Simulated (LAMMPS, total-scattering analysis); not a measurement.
# Bridging oxygens and Qⁿ classes in the glass 62 P₂O₅ – 29 MgO – 9 K₂O

## What is wanted

The links between phosphate tetrahedra bear on a glass's viscosity, softening and resistance to water. For 62 P₂O₅ – 29 MgO – 9 K₂O (mol %) we want the number of oxygens that can bridge two tetrahedra, the mean number of bridges on a tetrahedron, and the shares of the classes Qⁿ, where n is the number of bridging corners. The composition fixes the first two once phosphorus is taken as four-coordinated and every oxygen as bound to one or two phosphorus atoms. The classes need a further assumption. A classical melt-quench simulation serves as the test.

| quantity | symbol | value | unit | origin |
| --- | --- | --- | --- | --- |
| atoms of P in the cell | $N_{P}$ | 144 | – | from the composition of the simulated cell |
| atoms of O in the cell | $N_{O}$ | 404 | – | from the composition of the simulated cell |
| share of free oxygens | $f_0$ | 0 | % | computed [1] |
| share of oxygens with three formers | $f_3$ | 0 | % | computed [1] |

[1] Computed: LAMMPS, classical molecular dynamics, Morse and Coulomb pair potential with partial charges (Pedone and co-workers, 2006).

The atom counts follow from the oxide formula: each P₂O₅ brings two phosphorus and five oxygens, each MgO or K₂O one oxygen. Magnesium and potassium enter the count only through that oxygen.

## Counting the bridges

Let every one of the $T=N_P=144$ network formers bind four oxygens, so that there are $4T$ former–oxygen bonds. Let $N_k$ be the number of oxygens bound to $k$ formers. Counting oxygens and then bonds gives

$$N_0+N_1+N_2+N_3=N_O,\qquad N_1+2N_2+3N_3=4T .$$

Twice the first equation less the second is

$$N_1+2N_0-N_3=2N_O-4T .$$

Without free oxygens ($N_0$) and triclusters ($N_3$), $N_1$ is the number of non-bridging oxygens:

$$N_{NBO}=2N_O-4T=2\times404-4\times144=232 .$$

This leaves $404-232=172$ bridging oxygens. The non-bridging share is

$$f_{NBO}=100\times\frac{232}{404}=57.4\ \% .$$

With the simulated shares of free oxygens and triclusters put in, it becomes

$$f_1'=f_{NBO}-2f_0+f_3=57.4-2\times0+0=57.4\ \% .$$

The doubly bonded oxygen of each phosphate group is included here. It accounts for 144 of the 232; the other 88 are due to the modifier oxides.

Each non-bridging oxygen uses one tetrahedral corner, so

$$\frac{N_{NBO}}{T}=\frac{232}{144}=1.61,\qquad \bar n=4-1.61=2.39 .$$

## Spreading the bridges over the classes

**Four independent corners.** If each corner bridges with probability $p$, then

$$Q^n=\binom4n p^n(1-p)^{4-n},\qquad \sum_n nQ^n=4p\sum_{n=1}^{4}\binom3{n-1}p^{n-1}(1-p)^{4-n}=4p ,$$

because the last sum is $[p+(1-p)]^3=1$. Hence

$$p=\frac{\bar n}{4}=\frac{2.39}{4}=0.598,$$

$$Q^3_{rand}=100\times4\times0.598^3\times(1-0.598)=34.4\ \% .$$

The same law gives roughly 35 % Q² and 13 % Q⁴.

**Two classes.** If non-bridging oxygens avoid each other, only Q² and Q³ occur. From $Q^2+Q^3=1$ and $2Q^2+3Q^3=\bar n$,

$$Q^3_{bin}=100\times(2.39-2)=39.0\ \%,$$

with the remaining 61 % in Q².

**Three independent corners.** A neutral phosphate group keeps one corner for its doubly bonded oxygen and can't exceed three bridges. The first model ignores this. With three available corners the probability is $\bar n/3\approx0.80$, and the binomial law for three gives about 50 % Q³, 39 % Q², 10 % Q¹ and 1 % Q⁰.

## Constraints in the network

An atom with $r\ge2$ bonds has $r/2$ stretching and $2r-3$ angular constraints. This makes 7 for phosphorus and 2 for a bridging oxygen; a non-bridging oxygen has only half a bond constraint. Therefore

$$n_c=\frac{7\times144+2\times172+232/2}{144+404}=2.68 .$$

This lies below the rigidity threshold of three, the number of degrees of freedom of an atom. Bonds to magnesium and potassium are left out and would add constraints, while soft P–O–P angles would remove some. The figure describes the phosphate network alone and doesn't settle whether the whole glass is rigid.

## The simulated glass

The simulation uses a fitted pair potential with partial charges, not an electronic-structure method. Bonds are counted within a distance cutoff at the first minimum of each pair function.

Oxygens by number of formers bound, simulated glass (computed: LAMMPS, classical molecular dynamics, Morse and Coulomb pair potential with partial charges (Pedone and co-workers, 2006)):

| formers bound | share (%) |
| --- | --- |
| 0 | 0 |
| 1 | 55.9 |
| 2 | 44.1 |
| 3 or more | 0 |

Qⁿ classes over all tetrahedra, simulated glass (computed: LAMMPS, classical molecular dynamics, Morse and Coulomb pair potential with partial charges (Pedone and co-workers, 2006)):

| n | share (%) |
| --- | --- |
| 0 | 0 |
| 1 | 8.50 |
| 2 | 45.9 |
| 3 | 43.4 |
| 4 | 2.20 |

| quantity | this estimate | held against | unit | estimate less reference |
| --- | --- | --- | --- | --- |
| share of non-bridging oxygens | 57.4 | 55.9 (a) | % | +1.5 |
| the same with free oxygens and triclusters counted | 57.4 | 55.9 (a) | % | +1.5 |
| mean number of bridges | 2.39 | 2.39 (a) | – | 0 |
| share of Q3, random model | 34.4 | 43.4 (a) | % | −9.00 |
| share of Q3, two-class model | 39.0 | 43.4 (a) | % | −4.40 |

(a) Full calculation, as in [1].

The simulated non-bridging share is 1.5 percentage points below the count, or about six oxygens. Since the simulation has neither free oxygens nor triclusters, the bond balance allows only one cause: phosphorus has about six bonds more than $4T$. The full calculation confirms this: about 4 % of its phosphorus atoms have five oxygen neighbours. Such atoms are not expected in a phosphate glass made at ordinary pressure, so the potential, the quench or the cutoff is the likelier source, and 57.4 % is the better value for the real glass.

The exact match in $\bar n$ needs care. Six more bridging oxygens supply a dozen more bridge ends, which would raise the mean over all phosphorus by about 0.08. The likely explanation is that the Qⁿ table covers only four-coordinated phosphorus. The six atoms outside it would then hold their average quota of about 14 ends plus the extra dozen, or roughly four bridges each, which is possible for five-coordinated atoms.

For the classes, Q³ alone is a weak test. Independent sampling of 144 tetrahedra would scatter it by about 4 points, comparable with the miss of the two-class model. There is also a cancellation. Subtracting twice the sum of the classes from their mean gives

$$Q^3=(\bar n-2)+Q^1+2Q^0-2Q^4 ,$$

so Q¹ and Q⁴ shift Q³ in opposite directions. Q² separates the two-class model from the random ones far better: the simulated 45.9 % lies between the three-corner value of 39 % and the two-class value of 61 %, and nearer the former. Any avoidance beyond the one reserved corner is thus far from complete, and this cell can't establish it, since the excess of Q² is less than twice the sampling scatter. The simulated Q⁴ share of 2.20 %, far below the four-corner value, fits the electrostatic cost of a phosphorus group with four bridges and a net positive charge.

## Answer and doubt

In this cell 172 of 404 oxygens can bridge, and a tetrahedron has 2.39 bridges on average. The simulation bears out the count apart from its few extra P–O bonds. It doesn't bear out a strict two-class network or four equivalent random corners.

For the real glass, 39 % Q³ is a sensible starting value, because phosphate glasses usually favour the two classes next to the mean. Some Q¹ is plausible, since small, strongly binding magnesium ions favour a wider spread; each percentage point of Q¹ adds one to Q³ and takes two from Q². The three-corner value of about 50 % Q³ marks the case of random bridging with one corner reserved.

Retained water is a practical doubt in a glass so rich in P₂O₅. Each water molecule taken into the network replaces one bridging oxygen by two non-bridging ones. The water content should therefore be measured along with the P, Mg and K contents, and phosphorus-31 NMR would give the classes directly.

## The next calculation

The next step is first-principles molecular dynamics of the melt, followed by as slow a quench as can be afforded, with several independent cells. Relaxing the present glass alone would leave most of its links in place. Removing the extra P–O bonds would raise the simulated non-bridging share towards 57.4 %, and a proper description of the P=O bond should lower Q⁴. Loss of Q⁴ alone would raise Q³; if Q¹ disappeared as well, Q³ would fall towards 39 % and Q² would rise.

Measured cost of a run of the study that this comes from (LAMMPS, dynamics of 32634 steps in all, K10Mg17P72O202, 602 atoms): 1.9 min on 1 thread of Arm Neoverse V2, shared host.
